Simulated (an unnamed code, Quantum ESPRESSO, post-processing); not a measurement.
# Thickness dependence of honeycomb InP, part 5 of 8

Aim: screening, gap and ionisation potential of honeycomb InP against the number of layers.

Quantum ESPRESSO 7.5; plane-wave DFT, LDA, GBRV ultrasoft pseudopotentials; geometry by the unnamed code with PAW datasets.

So far. Step 7 (Band structure, 1 layer: no field): Along this path the valence top lies at K and the conduction bottom at Γ. Step 13 (Potential by pp.x, 2 layers): The slope in the vacuum is 0.100 eV/Å for an applied 0.10 V/Å, as it should be.

### 14. Band structure, 2 layers: no field

The input, n2.f0.bands.in:

```
&control
  prefix = 'n2.f0.bands'
  outdir = './out'
  pseudo_dir = './pseudo'
  calculation = 'bands'
  tefield = .true.
  dipfield = .true.
/
&system
  ibrav = 0
  nat = 4
  ntyp = 2
  ecutwfc = 40
  ecutrho = 200
  occupations = 'smearing'
  smearing = 'fd'
  degauss = 0.004
  edir = 3
  emaxpos = 0.97
  eopreg = 0.04
  eamp = 0.0
  nbnd = 22
/
&electrons
  conv_thr = 1e-07
  mixing_beta = 0.4
  electron_maxstep = 120
  mixing_mode = 'local-TF'
/
ATOMIC_SPECIES
  P   30.9738  p_lda_v1.5.uspp.F.UPF
  In  114.8180  in_lda_v1.4.uspp.F.UPF
CELL_PARAMETERS angstrom
  4.24179120738337 -0.00000000000000 0.00000000000000
  -2.12089560369168 3.67349894314346 -0.00000000000000
  0.00000000000000 -0.00000000000000 21.30000000000000
ATOMIC_POSITIONS crystal
  P   0.666666666667 0.333333333333 0.415855223724
  In  0.333333333333 0.666666666667 0.448305539929
  P   0.333333333333 0.666666666667 0.584149858476
  In  0.666666666667 0.333333333333 0.551689377871
K_POINTS crystal_b
4
  0.0000000000 0.0000000000 0.0000000000 12
  0.5000000000 0.0000000000 0.0000000000 12
  0.3333333333 0.3333333333 0.0000000000 12
  0.0000000000 0.0000000000 0.0000000000 1
```

Started as:

```
> cp -r out/n2.f0.save out/n2.f0.bands.save
> cp out/n2.f0.xml out/n2.f0.bands.xml
> OMP_NUM_THREADS=1 mpirun -n 2 pw.x -nk 2 -in n2.f0.bands.in > n2.f0.bands.out
```

Output:

```text
[banner, memory and clock lines left out]
Program PWSCF v.7.5 starts

          URL

     Presently no symmetry can be used with electric field

     Atomic positions and unit cell read from directory:
     ./out/n2.f0.bands.save/

     G-vector sticks info

     bravais-lattice index     =            0
     lattice parameter (alat)  =       8.0158  a.u.
     unit-cell volume          =    2239.7803 (a.u.)^3
     number of atoms/cell      =            4
     number of atomic types    =            2
     number of electrons       =        36.00
     number of Kohn-Sham states=           22
     kinetic-energy cutoff     =      40.0000  Ry
     charge density cutoff     =     200.0000  Ry
     Exchange-correlation=  SLA  PZ   NOGX NOGC
                           (   1   1   0   0   0   0   0)

     celldm(1)=   8.015824  celldm(2)=   0.000000  celldm(3)=   0.000000
     celldm(4)=   0.000000  celldm(5)=   0.000000  celldm(6)=   0.000000

     crystal axes: (cart. coord. in units of alat)
               a(1) = (   1.000000  -0.000000   0.000000 )
               a(2) = (  -0.500000   0.866025  -0.000000 )
               a(3) = (   0.000000  -0.000000   5.021464 )

     reciprocal axes: (cart. coord. in units 2 pi/alat)
               b(1) = (  1.000000  0.577350  0.000000 )
               b(2) = (  0.000000  1.154701  0.000000 )
               b(3) = (  0.000000  0.000000  0.199145 )

     PseudoPot. # 1 for P  read from file:
     ./pseudo/p_lda_v1.5.uspp.F.UPF
     Pseudo is Ultrasoft + core correction, Zval =  5.0
     Generated by new atomic code, or converted to UPF format
     Using radial grid of  903 points,  6 beta functions with:
                l(1) =   0
                l(2) =   0
                l(3) =   1
                l(4) =   1
                l(5) =   2
                l(6) =   2
     Q(r) pseudized with  8 coefficients,  rinner =    1.300   1.300   1.300
                                                       1.300   1.300

     PseudoPot. # 2 for In read from file:
     ./pseudo/in_lda_v1.4.uspp.F.UPF
     Pseudo is Ultrasoft + core correction, Zval = 13.0
     Generated by new atomic code, or converted to UPF format
     Using radial grid of  889 points,  6 beta functions with:
                l(1) =   0
                l(2) =   0
                l(3) =   1
                l(4) =   1
                l(5) =   2
                l(6) =   2
     Q(r) pseudized with  6 coefficients,  rinner =    1.400   1.400   1.400
                                                       1.400   1.400

     atomic species   valence    mass     pseudopotential
     P                 5.00    30.97380     P ( 1.00)
     In               13.00   114.81800     In( 1.00)

     No symmetry found

   Cartesian axes

     site n.     atom                  positions (alat units)
         1        P      tau(   1) = (   0.5000000   0.2886751   2.0882019  )
         2        In     tau(   2) = (  -0.0000000   0.5773503   2.2511499  )
         3        P      tau(   3) = (  -0.0000000   0.5773503   2.9332872  )
         4        In     tau(   4) = (   0.5000000   0.2886751   2.7702881  )

     number of k points=    37  Fermi-Dirac smearing, width (Ry)=  0.0040
                       cart. coord. in units 2pi/alat
        k(    1) = (   0.0000000   0.0000000   0.0000000), wk =   0.0540541
        k(    2) = (   0.0416667   0.0240563   0.0000000), wk =   0.0540541
        k(    3) = (   0.0833333   0.0481125   0.0000000), wk =   0.0540541
        k(    4) = (   0.1250000   0.0721688   0.0000000), wk =   0.0540541
        k(    5) = (   0.1666667   0.0962250   0.0000000), wk =   0.0540541
        k(    6) = (   0.2083333   0.1202813   0.0000000), wk =   0.0540541
        k(    7) = (   0.2500000   0.1443376   0.0000000), wk =   0.0540541
        k(    8) = (   0.2916667   0.1683938   0.0000000), wk =   0.0540541
        k(    9) = (   0.3333333   0.1924501   0.0000000), wk =   0.0540541
        k(   10) = (   0.3750000   0.2165064   0.0000000), wk =   0.0540541
        k(   11) = (   0.4166667   0.2405626   0.0000000), wk =   0.0540541
        k(   12) = (   0.4583333   0.2646189   0.0000000), wk =   0.0540541
        k(   13) = (   0.5000000   0.2886751   0.0000000), wk =   0.0540541
        k(   14) = (   0.4861111   0.3127314   0.0000000), wk =   0.0540541
        k(   15) = (   0.4722222   0.3367877   0.0000000), wk =   0.0540541
        k(   16) = (   0.4583333   0.3608439   0.0000000), wk =   0.0540541
        k(   17) = (   0.4444444   0.3849002   0.0000000), wk =   0.0540541
        k(   18) = (   0.4305556   0.4089564   0.0000000), wk =   0.0540541
        k(   19) = (   0.4166667   0.4330127   0.0000000), wk =   0.0540541
        k(   20) = (   0.4027778   0.4570690   0.0000000), wk =   0.0540541
        k(   21) = (   0.3888889   0.4811252   0.0000000), wk =   0.0540541
        k(   22) = (   0.3750000   0.5051815   0.0000000), wk =   0.0540541
        k(   23) = (   0.3611111   0.5292377   0.0000000), wk =   0.0540541
        k(   24) = (   0.3472222   0.5532940   0.0000000), wk =   0.0540541
        k(   25) = (   0.3333333   0.5773503   0.0000000), wk =   0.0540541
        k(   26) = (   0.3055556   0.5292377   0.0000000), wk =   0.0540541
        k(   27) = (   0.2777778   0.4811252   0.0000000), wk =   0.0540541
        k(   28) = (   0.2500000   0.4330127   0.0000000), wk =   0.0540541
        k(   29) = (   0.2222222   0.3849002   0.0000000), wk =   0.0540541
        k(   30) = (   0.1944444   0.3367877   0.0000000), wk =   0.0540541
        k(   31) = (   0.1666667   0.2886751   0.0000000), wk =   0.0540541
        k(   32) = (   0.1388889   0.2405626   0.0000000), wk =   0.0540541
        k(   33) = (   0.1111111   0.1924501   0.0000000), wk =   0.0540541
        k(   34) = (   0.0833333   0.1443376   0.0000000), wk =   0.0540541
        k(   35) = (   0.0555556   0.0962250   0.0000000), wk =   0.0540541
        k(   36) = (   0.0277778   0.0481125   0.0000000), wk =   0.0540541
        k(   37) = (   0.0000000   0.0000000   0.0000000), wk =   0.0540541

     Dense  grid:   106969 G-vectors     FFT dimensions: (  40,  40, 192)

     Smooth grid:    76345 G-vectors     FFT dimensions: (  36,  36, 180)

     The potential is recalculated from file :
     ./out/n2.f0.bands.save/charge-density

     negative rho (up, down):  2.880E-04 0.000E+00

     Adding external electric field

     Computed dipole along edir(3) :
        Dipole               -0.0000 Ry au,         -0.0001 Debye
        Dipole field         -0.0000 Ry au,

        Potential amp.        0.0000 Ry
        Total length         38.6411 bohr

     Starting wfcs are   26 randomized atomic wfcs

[...]
-16.2701 -16.1689 -16.0946 -16.0844 -16.0641 -16.0214 -16.0119 -15.9630
   -15.8872 -15.8293 -12.2946 -11.1610  -6.4653  -6.1564  -4.3041  -3.7910
    -2.7900  -2.2062  -0.4005   0.5255   1.3298   2.3666

          k = 0.3333 0.1925 0.0000 (  9578 PWs)   bands (ev):

   -16.2767 -16.1677 -16.0928 -16.0712 -16.0628 -16.0117 -16.0113 -15.9680
   -15.8983 -15.8290 -12.0890 -11.0493  -6.8836  -6.3963  -4.3014  -3.9349
    -2.9051  -2.2714  -0.4785   0.4676   1.2346   2.2320

          k = 0.3750 0.2165 0.0000 (  9604 PWs)   bands (ev):

   -16.2830 -16.1654 -16.0920 -16.0651 -16.0581 -16.0125 -15.9969 -15.9737
   -15.9095 -15.8288 -11.8787 -10.9603  -7.2291  -6.6597  -4.2175  -4.0520
    -2.9994  -2.3666  -0.5553   0.4445   1.1136   2.1022

          k = 0.4167 0.2406 0.0000 (  9610 PWs)   bands (ev):

   -16.2882 -16.1629 -16.0917 -16.0681 -16.0459 -16.0149 -15.9819 -15.9782
   -15.9211 -15.8285 -11.6813 -10.9085  -7.4813  -6.8981  -4.1383  -4.1025
    -3.0692  -2.4759  -0.6172   0.4636   0.9859   1.9935

          k = 0.4583 0.2646 0.0000 (  9602 PWs)   bands (ev):

   -16.2916 -16.1609 -16.0916 -16.0704 -16.0352 -16.0194 -15.9831 -15.9653
   -15.9332 -15.8284 -11.5279 -10.8960  -7.6300  -7.0672  -4.1911  -4.0031
    -3.1120  -2.5687  -0.6569   0.5109   0.8743   1.9209

          k = 0.5000 0.2887 0.0000 (  9582 PWs)   bands (ev):

   -16.2927 -16.1601 -16.0915 -16.0711 -16.0274 -16.0249 -15.9843 -15.9552
   -15.9421 -15.8283 -11.4664 -10.8993  -7.6779  -7.1292  -4.2088  -3.9630
    -3.1264  -2.6063  -0.6705   0.5418   0.8223   1.8953

          k = 0.4861 0.3127 0.0000 (  9580 PWs)   bands (ev):

   -16.2918 -16.1608 -16.0921 -16.0704 -16.0270 -16.0254 -15.9846 -15.9550
   -15.9419 -15.8286 -11.4620 -10.8978  -7.6749  -7.1300  -4.2460  -3.9600
    -3.1497  -2.6089  -0.6181   0.5726   0.8269   1.9056

          k = 0.4722 0.3368 0.0000 (  9580 PWs)   bands (ev):

   -16.2895 -16.1626 -16.0936 -16.0685 -16.0269 -16.0258 -15.9854 -15.9544
   -15.9413 -15.8297 -11.4490 -10.8934  -7.6658  -7.1324  -4.3505  -3.9519
    -3.2149  -2.6169  -0.4681   0.6589   0.8410   1.9386

          k = 0.4583 0.3608 0.0000 (  9584 PWs)   bands (ev):

   -16.2856 -16.1656 -16.0956 -16.0658 -16.0293 -16.0238 -15.9867 -15.9535
   -15.9405 -15.8313 -11.4275 -10.8867  -7.6510  -7.1371  -4.5046  -3.9417
    -3.3087  -2.6308  -0.2388   0.7839   0.8651   1.9998

          k = 0.4444 0.3849 0.0000 (  9582 PWs)   bands (ev):

   -16.2804 -16.1697 -16.0979 -16.0625 -16.0323 -16.0212 -15.9886 -15.9523
   -15.9393 -15.8334 -11.3978 -10.8785  -7.6311  -7.1447  -4.6884  -3.9369
    -3.4109  -2.6511   0.0477   0.9009   0.9238   2.0984

          k = 0.4306 0.4090 0.0000 (  9566 PWs)   bands (ev):

   -16.2741 -16.1746 -16.1002 -16.0589 -16.0356 -16.0182 -15.9909 -15.9508
   -15.9380 -15.8359 -11.3605 -10.8701  -7.6069  -7.1563  -4.8842  -3.9517
    -3.4942  -2.6788   0.3661   0.9545   1.0534   2.2439

          k = 0.4167 0.4330 0.0000 (  9570 PWs)   bands (ev):

   -16.2667 -16.1802 -16.1025 -16.0555 -16.0387 -16.0150 -15.9937 -15.9493
   -15.9367 -15.8387 -11.3163 -10.8632  -7.5793  -7.1729  -5.0776  -4.0019
    -3.5322  -2.7146   0.6728   1.0518   1.1547   2.4375

          k = 0.4028 0.4571 0.0000 (  9572 PWs)   bands (ev):

   -16.2585 -16.1863 -16.1048 -16.0530 -16.0407 -16.0121 -15.9969 -15.9476
   -15.9355 -15.8415 -11.2659 -10.8595  -7.5496  -7.1957  -5.2574  -4.0827
    -3.5207  -2.7595   0.8754   1.2221   1.2657   2.6658

          k = 0.3889 0.4811 0.0000 (  9572 PWs)   bands (ev):

   -16.2499 -16.1927 -16.1069 -16.0527 -16.0399 -16.0098 -16.0001 -15.9457
   -15.9345 -15.8443 -11.2105 -10.8615  -7.5188  -7.2251  -5.4147  -4.1723
    -3.4749  -2.8143   0.9746   1.2588   1.5647   2.5845

          k = 0.3750 0.5052 0.0000 (  9576 PWs)   bands (ev):

   -16.2413 -16.1993 -16.1088 -16.0541 -16.0367 -16.0097 -16.0020 -15.9438
   -15.9339 -15.8467 -11.1516 -10.8715  -7.4877  -7.2609  -5.5424  -4.2528
    -3.4079  -2.8795   1.0425   1.2704   1.8162   2.5864

          k = 0.3611 0.5292 0.0000 (  9572 PWs)   bands (ev):

   -16.2330 -16.2059 -16.1104 -16.0557 -16.0323 -16.0127 -16.0017 -15.9417
   -15.9341 -15.8486 -11.0909 -10.8921  -7.4565  -7.3018  -5.6356  -4.3145
    -3.3270  -2.9554   1.1003   1.2617   1.9338   2.7314

          k = 0.3472 0.5533 0.0000 (  9554 PWs)   bands (ev):

   -16.2253 -16.2123 -16.1114 -16.0569 -16.0274 -16.0171 -16.0009 -15.9395
   -15.9350 -15.8497 -11.0305 -10.9253  -7.4238  -7.3452  -5.6914  -4.3526
    -3.2361  -3.0418   1.1520   1.2366   1.9566   2.9409

          k = 0.3333 0.5774 0.0000 (  9558 PWs)   bands (ev):

   -16.2187 -16.2185 -16.1118 -16.0573 -16.0223 -16.0222 -16.0006 -15.9370
   -15.9370 -15.8501 -10.9732 -10.9728  -7.3874  -7.3870  -5.7097  -4.3653
    -3.1382  -3.1380   1.1982   1.1984   1.9564   3.1042

          k = 0.3056 0.5292 0.0000 (  9570 PWs)   bands (ev):

   -16.2300 -16.2090 -16.1102 -16.0558 -16.0332 -16.0114 -16.0020 -15.9444
   -15.9313 -15.8487 -11.1142 -10.8777  -7.4463  -7.2883  -5.6431  -4.3167
    -3.3551  -2.9292   1.0945   1.2794   1.9718   2.7998

          k = 0.2778 0.4811 0.0000 (  9578 PWs)   bands (ev):

   -16.2396 -16.2038 -16.1058 -16.0517 -16.0444 -16.0063 -16.0003 -15.9562
   -15.9245 -15.8452 -11.3115 -10.8280  -7.4356  -7.1352  -5.4653  -4.1816
    -3.5916  -2.7172   0.9758   1.3566   1.9946   2.4521

          k = 0.2500 0.4330 0.0000 (  9608 PWs)   bands (ev):

   -16.2469 -16.2009 -16.1007 -16.0552 -16.0461 -16.0130 -15.9893 -15.9714
   -15.9163 -15.8411 -11.5489 -10.8391  -7.3196  -6.9206  -5.2080  -3.9786
    -3.8268  -2.5203   0.8635   1.4304   1.9734   2.1183

          k = 0.2222 0.3849 0.0000 (  9580 PWs)   bands (ev):

   -16.2519 -16.1978 -16.0966 -16.0655 -16.0398 -16.0218 -15.9882 -15.9789
   -15.9067 -15.8372 -11.8058 -10.9103  -7.0845  -6.6574  -4.8975  -4.0332
    -3.7261  -2.3566   0.7638   1.4698   1.8303   1.9055

          k = 0.1944 0.3368 0.0000 (  9582 PWs)   bands (ev):

   -16.2550 -16.1932 -16.0949 -16.0756 -16.0340 -16.0334 -16.0033 -15.9699
   -15.8961 -15.8343 -12.0631 -11.0257  -6.7364  -6.3780  -4.5606  -4.1679
    -3.4422  -2.2398   0.6509   1.4205   1.6282   1.8260

          k = 0.1667 0.2887 0.0000 (  9584 PWs)   bands (ev):

   -16.2564 -16.1866 -16.0957 -16.0864 -16.0505 -16.0273 -16.0130 -15.9632
   -15.8847 -15.8323 -12.3060 -11.1638  -6.2919  -6.1355  -4.2865  -4.1076
    -3.1446  -2.1736   0.4727   1.2589   1.5566   1.7477

          k = 0.1389 0.2406 0.0000 (  9544 PWs)   bands (ev):

   -16.2568 -16.1783 -16.0984 -16.0983 -16.0685 -16.0218 -16.0170 -15.9592
   -15.8725 -15.8312 -12.5239 -11.3054  -5.9887  -5.7687  -4.1007  -3.7910
    -2.8525  -2.1507   0.2045   1.0021   1.6146   1.7000

          k = 0.1111 0.1925 0.0000 (  9544 PWs)   bands (ev):

   -16.2568 -16.1688 -16.1117 -16.1024 -16.0847 -16.0175 -16.0174 -15.9580
   -15.8603 -15.8309 -12.7095 -11.4360  -5.9489  -5.1832  -3.7762  -3.4610
    -2.5853  -2.1571  -0.1470   0.6747   1.7174   1.7613

          k = 0.0833 0.1443 0.0000 (  9520 PWs)   bands (ev):

   -16.2569 -16.1592 -16.1247 -16.1068 -16.0973 -16.0159 -16.0142 -15.9587
   -15.8490 -15.8310 -12.8578 -11.5457  -5.9731  -4.5511  -3.3472  -3.1592
    -2.3616  -2.1778  -0.5806   0.2891   1.8086   1.9629

          k = 0.0556 0.0962 0.0000 (  9508 PWs)   bands (ev):

   -16.2575 -16.1508 -16.1348 -16.1108 -16.1067 -16.0137 -16.0122 -15.9604
   -15.8398 -15.8313 -12.9656 -11.6281  -6.0154  -3.8912  -3.0139  -2.7710
    -2.2129  -2.1843  -1.0949  -0.1452   1.9576   2.1911

          k = 0.0278 0.0481 0.0000 (  9489 PWs)   bands (ev):

   -16.2582 -16.1449 -16.1408 -16.1137 -16.1126 -16.0117 -16.0113 -15.9618
   -15.8339 -15.8317 -13.0310 -11.6789  -6.0490  -3.2401  -2.8659  -2.3023
    -2.2336  -2.0896  -1.6526  -0.5792   2.1166   2.2762

          k = 0.0000 0.0000 0.0000 (  9429 PWs)   bands (ev):

   -16.2584 -16.1426 -16.1426 -16.1146 -16.1146 -16.0109 -16.0109 -15.9623
   -15.8317 -15.8317 -13.0530 -11.6961  -6.0614  -2.8190  -2.8190  -2.2939
    -2.0557  -2.0557  -1.9930  -0.8109   2.2012   2.2012

     XML data file, pseudopotentials, collected wavefunctions

```

This step gave:

- dipole along the normal: -2.08e-5 e·Å
- valence top, on the run's zero: -2.056 eV
- conduction bottom, on the run's zero: -1.993 eV
- gap by band count: 0.06270 eV

Band numbers count within the set of bands kept for display. Electronic bands along the path, in eV, zero at the highest filled level of the SCF mesh; v1 is the highest filled band, c1 the lowest empty one:

| point | v4 | v3 | v2 | v1 | c1 | c2 | c3 | c4 |
| --- | --- | --- | --- | --- | --- | --- | --- | --- |
| Γ | -0.76 | -0.24 | 0.00 | 0.00 | 0.06 | 1.24 | 4.26 | 4.26 |
| halfway | -2.12 | -1.57 | -0.60 | -0.12 | 1.71 | 2.64 | 3.45 | 4.54 |
| M | -2.15 | -1.91 | -1.07 | -0.55 | 1.39 | 2.60 | 2.88 | 3.95 |
| halfway | -3.02 | -1.95 | -1.48 | -0.66 | 2.73 | 3.11 | 3.21 | 4.49 |
| K | -3.65 | -2.31 | -1.08 | -1.08 | 3.25 | 3.25 | 4.01 | 5.16 |
| halfway | -2.23 | -2.05 | -1.09 | -0.12 | 2.53 | 3.31 | 3.61 | 3.80 |
| Γ | -0.76 | -0.24 | 0.00 | 0.00 | 0.06 | 1.24 | 4.26 | 4.26 |

The electronic bands as a text plot (rows in eV, shown from -5.6 to 3.8 only):

```
    3.6 |      +++++++               +      ++++++++++++
    3.2 |             +++++      +++++++++++++      ++++
    2.8 |        +++       +++++++ ++         ++++++    ++
    2.4 |      ++   +++++++++     +                 ++++  ++
    2.0 |    ++                 ++                      ++  ++
    1.6 | +++  ++++++++++++   ++                          ++  ++
    1.2 |+   ++            +++                                  +
    0.8 |   +                                               ++
    0.4 | ++                                                  ++
    0.0 |+************                              ************+
   -0.3 |*********    *******                 ******    *********
   -0.7 |****     ******     ***********  ****        **    *****
   -1.1 | ** ****       *********      *****        **    ******
   -1.5 |   *  *****             ******     **  ****    **
   -1.9 |        *  *****************         ****  ******  **
   -2.3 |    **   *******  ******    *********    ****    **
   -2.7 |      **                **             ****
   -3.1 |                          **         **        **
   -3.5 |        *                   *********
   -3.9 |***********                                  ***********
   -4.3 |           ****                          ****
   -4.6 |             ***                       ****
   -5.0 |               ***************     ******
   -5.4 |                ***********************
         Γ                   M           K                      Γ
```

An edge by band count lies at the Fermi level or within reach of the smearing, so that band is partly filled.

Along this path the valence top lies at Γ and the conduction bottom at Γ.

### 15. Polarisability from the dipole between 0 and 0.1 V/A, 2 layers

Read from the output:

- polarisability a cell: 7.261 Å³
- sheet polarisability 4πα/A: 5.856 Å

The change of the potential energy, second field less first by z:

| z (Å) | change of the potential energy, second field less first (eV) |
| --- | --- |
| 0.0 | -0.385 |
| 0.5 | -0.721 |
| 1.0 | -0.671 |
| 1.5 | -0.621 |
| 2.0 | -0.571 |
| 2.5 | -0.521 |
| 3.0 | -0.471 |
| 3.5 | -0.421 |
| 4.0 | -0.371 |
| 4.5 | -0.321 |
| 5.0 | -0.271 |
| 5.5 | -0.222 |
| 6.0 | -0.172 |
| 6.5 | -0.125 |
| 7.0 | -0.0800 |
| 7.5 | -0.0431 |
| 8.0 | -0.0190 |
| 8.5 | -0.00934 |
| 9.0 | -0.00615 |
| 9.5 | -0.00451 |
| 10.0 | -0.00393 |
| 10.5 | -0.00124 |
| 11.0 | 0.00268 |
| 11.5 | 0.00418 |
| 12.0 | 0.00497 |
| 12.5 | 0.00725 |
| 13.0 | 0.0121 |
| 13.5 | 0.0275 |
| 14.0 | 0.0577 |
| 14.5 | 0.0987 |
| 15.0 | 0.145 |
| 15.5 | 0.194 |
| 16.0 | 0.243 |
| 16.5 | 0.293 |
| 17.0 | 0.343 |
| 17.5 | 0.393 |
| 18.0 | 0.443 |
| 18.5 | 0.493 |
| 19.0 | 0.543 |
| 19.5 | 0.593 |
| 20.0 | 0.643 |
| 20.5 | 0.693 |
| 21.0 | 0.129 |

(Continued in part 6 of 8.)

[Logs are printed without paths, hosts, clocks, repeated set-up lines and the standing remarks that a program may print on its own settings, such as how far it seeks lower states.]

[Hosts, paths, dates, database ids (printed as entryN), source tags and the programs' standing remarks are cut or masked in the printed files.]

[Maps of the electrostatic potential energy from the unnamed code leave out the sawtooth potential of an applied field or a dipole correction, so their vacuum need not be flat; planar profiles and work functions include it.]
